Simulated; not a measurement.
# Simulated STM of Pb(100)-c(2x2)-N, bridge site, part 2 of 3

Wanted: filled- and empty-state images of Pb(100)-c(2x2)-N, bridge site.

Plane-wave DFT, PBE, built-in PAW (the session's first sound run).

So far, work function, upper face (eV): step 2 (relaxation) 5.51.

**3. Images and spectra**

This step: plane-wave DFT, PBE, built-in PAW; Tersoff-Hamann images.

In the Tersoff-Hamann model the current follows the density of the states between the Fermi level and the bias, at the tip's place. That density is a faint tail, so the mesh is dense, empty bands are added and converged tightly, and narrow windows give the spectrum.

Contents of input.yaml:

```yaml
crystal:
  lattice:
    - [4.95, 0.0, 0.0]
    - [0.0, 4.95, 0.0]
    - [0.0, 0.0, 25.7794162949]
  atoms:
    - { symbol: Pb, position: [0.0, 0.5, 0.3297204212] }
    - { symbol: Pb, position: [0.5, 0.0, 0.3297204212] }
    - { symbol: Pb, position: [0.0, 0.0, 0.4257272498] }
    - { symbol: Pb, position: [0.5, 0.5, 0.4257272498] }
    - { symbol: Pb, position: [0.0054571423, 0.5054571423, 0.5257723408] }
    - { symbol: Pb, position: [0.4945428577, -0.0054571423, 0.5257723408] }
    - { symbol: Pb, position: [-0.0004177733, 0.0004177733, 0.6350876883] }
    - { symbol: Pb, position: [0.5004177733, 0.4995822267, 0.6350876883] }
    - { symbol: "N", position: [0.25, 0.75, 0.6812676511] }
kpoints:
  mp_grid: { grid: [12, 12, 1] }
hamiltonian:
  xc: pbe
scf:
  occupations: { method: fermi_dirac, width: 0.05 }
  convergence: { dr2_threshold: 1.0e-09 }
  n_extra_bands: 20
efield:
  axis: 3
  dipole_correction: true
  ramp_position: 0.97
  ramp_width: 0.06
output:
  band_densities:
    - { e_range: [-0.05, 0] }
    - { e_range: [-0.4, 0] }
    - { e_range: [-1.2, 0] }
    - { e_range: [0, 0.05] }
    - { e_range: [0, 0.4] }
    - { e_range: [0, 1.2] }
    - { e_range: [-2.0, -1.8] }
    - { e_range: [-1.8, -1.6] }
    - { e_range: [-1.6, -1.4] }
    - { e_range: [-1.4, -1.2] }
    - { e_range: [-1.2, -1.0] }
    - { e_range: [-1.0, -0.8] }
    - { e_range: [-0.8, -0.6] }
    - { e_range: [-0.6, -0.4] }
    - { e_range: [-0.4, -0.2] }
    - { e_range: [-0.2, 0.0] }
    - { e_range: [0.0, 0.2] }
    - { e_range: [0.2, 0.4] }
    - { e_range: [0.4, 0.6] }
    - { e_range: [0.6, 0.8] }
    - { e_range: [0.8, 1.0] }
    - { e_range: [1.0, 1.2] }
    - { e_range: [1.2, 1.4] }
    - { e_range: [1.4, 1.6] }
    - { e_range: [1.6, 1.8] }
    - { e_range: [1.8, 2.0] }
  band_residual_tolerance: 0.0001
  dos: { projected: true, e_range: [-5, 4] }
  write_potential: true
  write_density: true
  volumetric_format: npy
```

The run is started by

```
> dft run input.yaml --threads 4 --pin off --max-ram 6144MiB --backend cpu --events-out ev --progress --plain --runs-dir out
```

Numbers of over 12 decimals in the logs are rounded to 6 here.

Output:

```text
[...]
Crystal: 9 atoms, lattice volume = 631.660 Å³
Basis set: ecut = 420 eV, 12387 PW (Γ)
Bands: 79, of which v1, the nominal top of the filled ones, is band 59 counted from 1 (58 counted from 0)
Symmetry: 4 space group operations
[...]
k-points: 43 of 144
[...]
SCF iter   1: F=—  HF=-95631.539551 eV  |F-HF|=—  |Δ(HF+E_count)|=         —  Δρ=1.74e-3  dr2=1.36e-1  ethr=1.77e-3  p=-0.251 e·Å  D=-7.18e-2 V/Å  ΔV_dip=1.85 eV  dr2_dipole=2.98e-2  V_vac-E_F(+/−)=5.54/3.69 eV  ⟨swp⟩=8.5  Hψ=16680  notcnv=0  defer=230
[...]
SCF iter   9: F=-95631.533905 eV  HF=-95631.533905 eV  |F-HF|=5.09e-10  |Δ(HF+E_count)|=   9.60e-9  Δρ=1.86e-7  dr2=2.47e-10  ethr=1.00e-12  p=-0.228 e·Å  D=-6.53e-2 V/Å  ΔV_dip=1.68 eV  dr2_dipole=8.87e-12  V_vac-E_F(+/−)=5.51/3.83 eV  ⟨swp⟩=18.2  Hψ=21023  notcnv=0
SCF 1 converged in 9 iterations: F = -95631.533905 eV  dr2 = 2.47e-10
[...]
SCF converged after 9 iterations
Free energy (F): -95631.533905 eV
[...]
Internal energy: -95631.488920 eV  (E = F + TS)
E sigma→0 (E₀):  -95631.511412 eV
Entropy (-TS):   -0.044985 eV (-4.998 meV/atom)
Fermi energy:    1.461690 eV
Dipole field:    D = -0.065269 V/Å  (p = -0.227838 e·Å, saw-weighted, corrected)
Work function:   Φ+ = 5.5128 eV   Φ− = 3.8302 eV
[...]
--- Band table (eV; the first three rows and the last of 43) ---
  k-point 0: bands = [... 55 lower, 0.4333, 0.4849, 1.1263, 1.2663, 2.2055, 2.4558, 2.4844, 2.5097, ... 16 higher]
  k-point 1: bands = [... 55 lower, 0.4692, 0.5167, 1.1337, 1.2690, 1.9335, 2.4315, 2.7034, 2.8875, ... 16 higher]
  k-point 2: bands = [... 55 lower, 0.4857, 0.6128, 1.1648, 1.2878, 1.7136, 2.5269, 2.9971, 3.0856, ... 16 higher]
  k-point 42: bands = [... 55 lower, -0.7812, -0.4209, 0.5893, 1.5103, 1.8653, 2.7277, 2.8991, 3.5481, ... 16 higher]
--- Band densities, each state counted as filled ---
  window                                       electrons  max residual (eV)  cut levels
  e_range: [-0.05, 0]                           0.305556             4.2e-6           0
  e_range: [-0.4, 0]                            2.472222             4.2e-6           0
  e_range: [-1.2, 0]                            6.583333             4.2e-6           0
  e_range: [0, 0.05]                            0.291667             8.4e-6           0
  e_range: [0, 0.4]                             1.930556             4.5e-5           0
  e_range: [0, 1.2]                             6.111111             4.5e-5           0
  e_range: [-2, -1.8]                           1.638889             2.8e-6           0
  e_range: [-1.8, -1.6]                         1.027778             2.6e-6           0
  e_range: [-1.6, -1.4]                         1.041667             2.7e-6           0
  e_range: [-1.4, -1.2]                         1.472222             3.1e-6           0
  e_range: [-1.2, -1]                           1.555556             2.4e-6           0
  e_range: [-1, -0.8]                           1.027778             2.7e-6           0
  e_range: [-0.8, -0.6]                         0.833333             2.7e-6           0
  e_range: [-0.6, -0.4]                         0.694444             2.2e-6           0
  e_range: [-0.4, -0.2]                         1.180556             2.6e-6           0
  e_range: [-0.2, 0]                            1.291667             4.2e-6           0
  e_range: [0, 0.2]                             1.013889             4.5e-5           0
  e_range: [0.2, 0.4]                           0.916667             4.5e-5           0
  e_range: [0.4, 0.6]                           1.041667             3.8e-5           0
  e_range: [0.6, 0.8]                           1.041667             2.8e-5           0
  e_range: [0.8, 1]                             0.736111             3.2e-5           0
  e_range: [1, 1.2]                             1.361111             3.1e-5           0
  e_range: [1.2, 1.4]                           1.541667             3.3e-5           0
  e_range: [1.4, 1.6]                           1.041667             3.1e-5           0
  e_range: [1.6, 1.8]                           1.166667             2.7e-5           0
  e_range: [1.8, 2]                             1.402778             2.4e-5           0
```

Elapsed: 36 s, on 4 threads of Intel Xeon 6975P-C (Granite Rapids), shared host; peak memory 2.8 GiB.

This step gave:

- energy at zero smearing: -95631.5114 eV
- work function, upper face: 5.513 eV
- work function, lower face: 3.830 eV
- dipole along the normal: -0.2278 e·Å
- decay constant at -0.05 V: 1.418 Å⁻¹
- decay constant at -0.4 V: 1.387 Å⁻¹
- decay constant at -1.2 V: 1.402 Å⁻¹
- decay constant at +0.05 V: 1.312 Å⁻¹
- decay constant at +0.4 V: 1.298 Å⁻¹
- decay constant at +1.2 V: 1.241 Å⁻¹
- step between the vacuum levels: 1.683 eV

Tip height over the top atom over a1 and a2. Constant current at the density 2.309e-07 e/Å^3, sample bias +0.05 V.

Values in Å, 12 rows by 16 columns, each cell a mean:
```
3.40 3.44 3.49 3.54 3.58 3.62 3.63 3.63 3.61 3.58 3.54 3.49 3.44 3.40 3.38 3.37
3.47 3.50 3.53 3.57 3.60 3.62 3.63 3.63 3.61 3.57 3.53 3.48 3.45 3.43 3.42 3.44
3.55 3.57 3.59 3.60 3.61 3.61 3.60 3.58 3.56 3.53 3.49 3.47 3.45 3.46 3.48 3.52
3.60 3.62 3.62 3.62 3.60 3.58 3.56 3.53 3.50 3.47 3.45 3.44 3.45 3.48 3.52 3.56
3.62 3.64 3.63 3.62 3.58 3.54 3.49 3.45 3.41 3.39 3.39 3.41 3.45 3.49 3.54 3.58
3.61 3.62 3.62 3.60 3.56 3.51 3.45 3.39 3.35 3.34 3.36 3.39 3.44 3.49 3.53 3.58
3.57 3.58 3.57 3.55 3.51 3.47 3.41 3.37 3.34 3.34 3.36 3.39 3.43 3.47 3.51 3.54
3.51 3.52 3.52 3.50 3.48 3.44 3.41 3.38 3.37 3.37 3.38 3.41 3.43 3.45 3.48 3.50
3.44 3.45 3.45 3.46 3.45 3.45 3.44 3.43 3.43 3.42 3.42 3.43 3.43 3.43 3.43 3.44
3.39 3.40 3.42 3.44 3.47 3.48 3.49 3.49 3.48 3.47 3.46 3.44 3.43 3.41 3.40 3.39
3.34 3.37 3.41 3.46 3.51 3.54 3.56 3.56 3.55 3.53 3.50 3.46 3.43 3.39 3.36 3.34
3.34 3.38 3.44 3.50 3.55 3.58 3.60 3.61 3.59 3.56 3.52 3.48 3.43 3.39 3.35 3.33
```
Columns: a1 from 0 to 0.944; rows upwards: a2 from 0 to 0.944.

Tip height over the top atom over a1 and a2. Constant current at the density 5.411e-06 e/Å^3, sample bias +1.2 V.

Values in Å, 12 rows by 16 columns, each cell a mean:
```
3.49 3.55 3.61 3.64 3.66 3.66 3.64 3.61 3.55 3.49 3.44 3.39 3.37 3.37 3.39 3.43
3.55 3.61 3.67 3.70 3.72 3.71 3.69 3.64 3.58 3.51 3.44 3.38 3.36 3.37 3.40 3.47
3.59 3.65 3.70 3.73 3.74 3.73 3.70 3.65 3.58 3.50 3.43 3.37 3.35 3.37 3.43 3.50
3.59 3.66 3.70 3.73 3.73 3.72 3.68 3.63 3.55 3.48 3.41 3.36 3.35 3.38 3.44 3.51
3.57 3.62 3.66 3.68 3.68 3.66 3.62 3.56 3.50 3.44 3.39 3.36 3.37 3.39 3.44 3.50
3.53 3.57 3.60 3.61 3.60 3.58 3.54 3.50 3.44 3.41 3.38 3.37 3.38 3.40 3.44 3.48
3.47 3.48 3.50 3.50 3.49 3.47 3.44 3.42 3.40 3.39 3.39 3.39 3.40 3.41 3.43 3.45
3.42 3.42 3.42 3.41 3.40 3.39 3.38 3.38 3.38 3.39 3.40 3.41 3.42 3.42 3.42 3.42
3.39 3.37 3.36 3.36 3.35 3.35 3.36 3.37 3.38 3.40 3.41 3.42 3.43 3.42 3.41 3.40
3.38 3.37 3.36 3.37 3.37 3.38 3.39 3.40 3.41 3.41 3.42 3.42 3.42 3.42 3.41 3.39
3.39 3.41 3.43 3.45 3.47 3.48 3.48 3.47 3.45 3.44 3.43 3.42 3.41 3.40 3.39 3.39
3.43 3.47 3.51 3.54 3.56 3.57 3.56 3.53 3.50 3.46 3.43 3.41 3.39 3.38 3.38 3.40
```
Columns: a1 from 0 to 0.944; rows upwards: a2 from 0 to 0.944.

Tip height over the top atom over a1 and a2. Constant current at the density 1.866e-07 e/Å^3, sample bias -0.05 V.

Values in Å, 12 rows by 16 columns, each cell a mean:
```
3.31 3.38 3.47 3.56 3.63 3.68 3.70 3.70 3.68 3.63 3.56 3.48 3.40 3.32 3.28 3.27
3.44 3.49 3.54 3.60 3.64 3.68 3.69 3.69 3.67 3.62 3.56 3.49 3.43 3.39 3.38 3.40
3.58 3.61 3.63 3.64 3.65 3.65 3.64 3.63 3.60 3.55 3.50 3.46 3.44 3.45 3.49 3.54
3.65 3.67 3.68 3.67 3.64 3.61 3.58 3.54 3.50 3.46 3.43 3.42 3.44 3.49 3.55 3.61
3.69 3.71 3.70 3.67 3.63 3.56 3.48 3.40 3.33 3.30 3.30 3.34 3.41 3.50 3.57 3.64
3.67 3.69 3.68 3.65 3.59 3.51 3.41 3.30 3.21 3.19 3.22 3.29 3.38 3.47 3.56 3.62
3.61 3.63 3.62 3.59 3.53 3.45 3.35 3.25 3.16 3.15 3.18 3.25 3.33 3.42 3.50 3.56
3.52 3.54 3.54 3.52 3.48 3.42 3.35 3.28 3.22 3.20 3.21 3.25 3.30 3.36 3.42 3.48
3.38 3.41 3.43 3.44 3.44 3.43 3.41 3.38 3.35 3.32 3.30 3.28 3.28 3.30 3.32 3.35
3.27 3.32 3.37 3.42 3.46 3.49 3.50 3.49 3.46 3.42 3.38 3.33 3.29 3.26 3.24 3.25
3.18 3.26 3.36 3.45 3.53 3.58 3.60 3.61 3.58 3.54 3.47 3.40 3.32 3.24 3.18 3.15
3.19 3.28 3.39 3.50 3.58 3.64 3.67 3.67 3.65 3.60 3.53 3.45 3.35 3.26 3.19 3.15
```
Columns: a1 from 0 to 0.944; rows upwards: a2 from 0 to 0.944.

Tip height over the top atom over a1 and a2. Constant current at the density 1.613e-06 e/Å^3, sample bias -0.4 V.

Ten even steps from '0' (3.24 Å) to '9' (3.81 Å):
```
346778877643210002
467889887653210013
578999988654211124
678999998653211235
689999987653211235
688999987542111245
678898876431001235
677887764320001234
566666543200001234
445555432000001123
333433210000000122
222222100000000111
111111100000000001
000111111110000000
000122222211100000
001233433322100000
023455554432110000
234566666543210000
```
Columns: a1 from 0 to 0.944; rows upwards: a2 from 0 to 0.944.

Density over a1 and a2. Constant height 3.5 Å over the top atom, sample bias +0.05 V.

Ten even steps from '0' (1.53 × 1e-7 e/Å³) to '9' (3.43 × 1e-7 e/Å³):
```
012467999875421100
223568999875432111
345678999865432222
566788887654322234
678888766543222345
899987654322223456
899986532211123457
899976421000112457
888865320000012456
677654210000012345
555543210000112344
444432211001112233
223322221111112222
112222332222221111
011223444433221110
001234555544321100
001245677654321000
002356888865421000
```
Columns: a1 from 0 to 0.944; rows upwards: a2 from 0 to 0.944.

Table of local density of states 4 A over the top atom by energy, zero at the Fermi level; values in e/(Å³ eV):

```tsv
energy (eV)	mean over the cell	over N (atom 9)	over Pb (atom 7)
-1.90	1.0e-6	2.2e-6	1.0e-6
-1.70	2.4e-7	3.9e-7	2.5e-7
-1.50	9.5e-7	1.7e-6	9.1e-7
-1.30	2.0e-6	4.4e-6	2.0e-6
-1.10	4.7e-6	1.2e-5	4.7e-6
-0.90	8.0e-7	1.7e-6	8.9e-7
-0.70	8.6e-7	2.2e-6	8.7e-7
-0.50	9.4e-7	3.1e-6	7.9e-7
-0.30	9.8e-7	2.4e-6	7.4e-7
-0.10	1.0e-6	2.2e-6	7.6e-7
-0.03	9.0e-7	1.3e-6	4.4e-7
0.03	1.2e-6	1.6e-6	9.2e-7
0.10	6.1e-7	7.4e-7	4.6e-7
0.30	8.3e-7	1.6e-6	7.7e-7
0.50	1.1e-6	2.7e-6	1.2e-6
0.70	1.3e-6	2.5e-6	1.3e-6
0.90	1.1e-6	1.8e-6	1.1e-6
1.10	2.7e-6	4.2e-6	2.2e-6
1.30	5.2e-6	5.1e-6	4.9e-6
1.50	2.7e-6	4.0e-6	2.2e-6
1.70	3.1e-6	4.0e-6	2.9e-6
1.90	4.9e-6	2.7e-6	5.2e-6
```

States from 0 to 0.05 eV. Planar mean of the window's density against height over the top atom:

```tsv
height over the top atom (Å)	planar mean of the window's density (e/Å³)
1.50	4.6e-5
1.75	2.3e-5
2.00	1.2e-5
2.25	6.2e-6
2.50	3.2e-6
2.75	1.7e-6
3.00	8.6e-7
3.25	4.5e-7
3.50	2.3e-7
3.75	1.2e-7
4.00	6.2e-8
4.25	3.2e-8
4.50	1.7e-8
4.75	8.7e-9
5.00	4.5e-9
5.25	2.4e-9
5.50	1.2e-9
5.75	6.5e-10
6.00	3.4e-10
6.25	1.8e-10
6.50	9.4e-11
6.75	5.0e-11
```

Projected DOS per atom over height of the atomic layer and energy from the Fermi level. Layers: Pb2 Pb2 Pb2 Pb2 N from below.

Ten even steps from '_' (0.00 states/eV) to '@' (2.37 states/eV), each cell a mean:
```
::::::::__
::------__
------::__
----::::__
----::--..
::::::::..
----::--::
--::::....
--..::....
--..::..::
--..--..--
::..::..==
::::..::@@
--::::::==
--==::::==
::------==
....::::--
__....____
__________
__________
__________
__________
```
Columns: height of the atomic layer (Å) from 8.5 to 17.6 (not evenly spaced); rows upwards: energy from the Fermi level (eV) from -4.97 to 3.92.

Band density in the ca plane at fractional y = 0.000, with atoms of Pb within 0.2 Å of it.

Values in units of 1e-3 Å⁻³, 7 rows by 16 columns, each cell a mean:
```
0.4 0.4 0.6 0.3 0.2 0.3 0.5 1.5 0.9 0.2 0.0 0.0 0.0 0.0 0.0 0.0
1.1 0.6 0.3 0.6 0.9 0.9 1.0 1.1 0.8 0.1 0.0 0.0 0.0 0.0 0.0 0.0
1.4 1.0 0.3 1.6 1.5 1.2 1.5 0.7 0.3 0.1 0.0 0.0 0.0 0.0 0.0 0.0
1.5 1.0 0.3 2.2 2.4 1.9 1.6 0.4 0.6 0.6 0.1 0.0 0.0 0.0 0.0 0.0
1.3 0.9 0.3 1.5 1.4 1.1 1.4 0.4 1.6 1.3 0.1 0.0 0.0 0.0 0.0 0.0
1.0 0.7 0.3 0.5 0.7 0.9 1.2 0.7 1.1 0.7 0.1 0.0 0.0 0.0 0.0 0.0
0.5 0.5 0.9 0.2 0.2 0.4 0.5 1.3 0.6 0.2 0.0 0.0 0.0 0.0 0.0 0.0
```
Columns run along c (16.0 Å, from fractional 0.35 to 0.97 of the cell), rows up along a (5.0 Å). Atoms in or near the plane, at fractional coordinates: Pb at (0.43, 0.00), Pb at (0.53, 0.49), Pb at (0.64, 0.00).

Band density in the ca plane at fractional y = 0.000, with atoms of Pb within 0.2 Å of it.

Ten steps, logarithmic in the rise over the least value, from '0' (0.00 × 1e-2 Å⁻³) to '9' (2.28 × 1e-2 Å⁻³), each cell a mean:
```
55567767765456677767998886421000000000000000
66667777765566777777778986421000000000000000
87766777766777777777888875421000000000000000
88877666678888888777777764321000000000000000
89987656789987788776666554321000000000000000
98987656789899878876544444321000000000000000
98987656799899968875434555432100000000000000
78987656789889878875445676542100000000000000
88887666789987788876556787643100000000000000
88777776677888888887667887642100000000000000
77777777766777888887667776532100000000000000
66666777765566778876777775321000000000000000
55567636765456677767998876321000000000000000
```
Columns run along c (16.0 Å, from fractional 0.35 to 0.97 of the cell), rows up along a (5.0 Å). Atoms in or near the plane, at fractional coordinates: Pb at (0.43, 0.00), Pb at (0.53, 0.49), Pb at (0.64, 0.00).

Band density in the ca plane at fractional y = 0.000, with atoms of Pb within 0.2 Å of it.

Ten steps, logarithmic in the rise over the least value, from '0' (0.00 × 1e-2 Å⁻³) to '9' (4.98 × 1e-2 Å⁻³), each cell a mean:
```
66778777876666667899998886532100000000000000
77778888877777777899988876431000000000000000
87778888877888877789998875421000000000000000
88887777778998887777777654321000000000000000
78887766789988788766655544321000000000000000
97987766789899878765444554321100000000000000
97988766789799978765445666542100000000000000
78987766789889878765567777653210000000000000
88887777788887888776678888754210000000000000
88888887778888888777678998764210000000000000
77788888877777878877667888754210000000000000
66788888877667777886898787653210000000000000
66777757886666677888999887542100000000000000
```
Columns run along c (16.0 Å, from fractional 0.35 to 0.97 of the cell), rows up along a (5.0 Å). Atoms in or near the plane, at fractional coordinates: Pb at (0.43, 0.00), Pb at (0.53, 0.49), Pb at (0.64, 0.00).

By hand: a state at energy E under a flat barrier decays with κ = 0.512 √(barrier in eV) Å⁻¹. For the window at +0.05 V the mean barrier is 5.51 − (+0.03) = 5.49 eV, so κ = 1.20 Å⁻¹ for states at the zone centre; the fit gives 1.31 Å⁻¹. It is larger, as for states with momentum along the surface, which decay faster.

Over the biases and setpoints the corrugation runs from 0.31 to 0.80 Å.

**4. Another functional: hamiltonian.xc = "lda"**

This step: plane-wave DFT, LDA, built-in PAW; Tersoff-Hamann images, but for the change named below.

The geometry is kept and the functional is LDA; other changes against the main runs: but for the change named below files.

input.yaml, the sections that differ from step 3:

```yaml
hamiltonian:
  xc: lda
output:
  band_densities: [{ e_range: [-0.4, 0] }, { e_range: [0, 0.4] }]
  write_potential: true
  write_density: true
  volumetric_format: npy
# crystal, kpoints, scf, efield: as in step 3
```

Output:

```text
[...]
Crystal: 9 atoms, lattice volume = 631.660 Å³
Basis set: ecut = 420 eV, 12387 PW (Γ)
Bands: 79, of which v1, the nominal top of the filled ones, is band 59 counted from 1 (58 counted from 0)
Symmetry: 4 space group operations
[...]
k-points: 43 of 144
[...]
SCF iter   1: F=—  HF=-93188.035596 eV  |F-HF|=—  |Δ(HF+E_count)|=         —  Δρ=6.13e-3  dr2=4.89e-1  ethr=1.77e-3  p=-0.251 e·Å  D=-7.18e-2 V/Å  ΔV_dip=1.85 eV  dr2_dipole=1.19e-2  V_vac-E_F(+/−)=5.88/4.03 eV  ⟨swp⟩=8.6  Hψ=16456  notcnv=0  defer=254
[...]
SCF iter  10: F=-93187.990917 eV  HF=-93187.990917 eV  |F-HF|=2.91e-11  |Δ(HF+E_count)|=   1.40e-9  Δρ=8.54e-8  dr2=7.88e-11  ethr=1.00e-12  p=-0.231 e·Å  D=-6.62e-2 V/Å  ΔV_dip=1.71 eV  dr2_dipole=1.04e-11  V_vac-E_F(+/−)=5.85/4.14 eV  ⟨swp⟩=3.0  Hψ=7164  notcnv=0
SCF 1 converged in 10 iterations: F = -93187.990917 eV  dr2 = 7.88e-11
[...]
SCF converged after 10 iterations
Free energy (F): -93187.990917 eV
[...]
Internal energy: -93187.946031 eV  (E = F + TS)
E sigma→0 (E₀):  -93187.968474 eV
Entropy (-TS):   -0.044886 eV (-4.987 meV/atom)
Fermi energy:    1.117798 eV
Dipole field:    D = -0.066238 V/Å  (p = -0.231223 e·Å, saw-weighted, corrected)
Work function:   Φ+ = 5.8456 eV   Φ− = 4.1381 eV
[...]
--- Band table (eV; the first three rows and the last of 43) ---
  k-point 0: bands = [... 55 lower, 0.0920, 0.1455, 0.7686, 0.9121, 1.8470, 2.1298, 2.1424, 2.1539, ... 16 higher]
  k-point 1: bands = [... 55 lower, 0.1225, 0.1755, 0.7808, 0.9149, 1.5877, 2.0722, 2.3643, 2.5402, ... 16 higher]
  k-point 2: bands = [... 55 lower, 0.1361, 0.2736, 0.8196, 0.9328, 1.3660, 2.1678, 2.6299, 2.7219, ... 16 higher]
  k-point 42: bands = [... 55 lower, -1.1189, -0.7603, 0.2357, 1.1786, 1.5270, 2.3746, 2.5507, 3.2004, ... 16 higher]
--- Band densities, each state counted as filled ---
  window                                       electrons  max residual (eV)  cut levels
  e_range: [-0.4, 0]                            2.388889             2.4e-6           0
  e_range: [0, 0.4]                             1.958333             1.6e-4           0
```

Wall time 34 s (4 threads); peak memory 2.8 GiB.

Numbers from this step:

```yaml
energy_at_zero_smearing: -93187.9685 eV
work_function_upper_face: 5.846 eV
work_function_lower_face: 4.138 eV
dipole_along_the_normal: -0.2312 e·Å
decay_constant_at_minus_0p4_v: 1.417 Å⁻¹
decay_constant_at_plus_0p4_v: 1.351 Å⁻¹
step_between_the_vacuum_levels: 1.708 eV
```

Tip height over the top atom over a1 and a2. Constant current at the density 1.322e-06 e/Å^3, sample bias -0.4 V.

Ten even steps from '0' (3.25 Å) to '9' (3.81 Å):
```
346778876543210001
467889887653210013
578999988653210124
678999998653211134
689999987643111235
688999987542101235
678898876431001235
567887764310001234
556666543200000123
345554431000000123
233333210000000112
122221100000000111
011111000000000000
000011111000000000
000112222111100000
001233333221100000
013445554332100000
234566665532100000
```
Columns: a1 from 0 to 0.944; rows upwards: a2 from 0 to 0.944.

Tip height over the top atom over a1 and a2. Constant current at the density 8.763e-07 e/Å^3, sample bias +0.4 V.

Ten even steps from '0' (3.34 Å) to '9' (3.71 Å):
```
245678887653210001
356789988654211112
567899998754211123
678999998653211234
689999987643211235
789999876532111245
688998765321111245
678887654210001235
566766532100001234
455554321000001123
334433210000001122
222222110000001111
111111110000001111
001111111111110000
001122222211110000
001233443322110000
012345555432110000
123566766543210000
```
Columns: a1 from 0 to 0.944; rows upwards: a2 from 0 to 0.944.

The work function comes to 5.85 eV, +0.33 eV from the first level.

(Part 2 of 3 ends here.)

[Logs are printed without paths, hosts, clocks, repeated set-up lines and the standing remarks that a program may print on its own settings, such as how far it seeks lower states.]

[Hosts, paths, dates, database ids (printed as entryN), source tags and the programs' standing remarks are cut or masked in the printed files.]
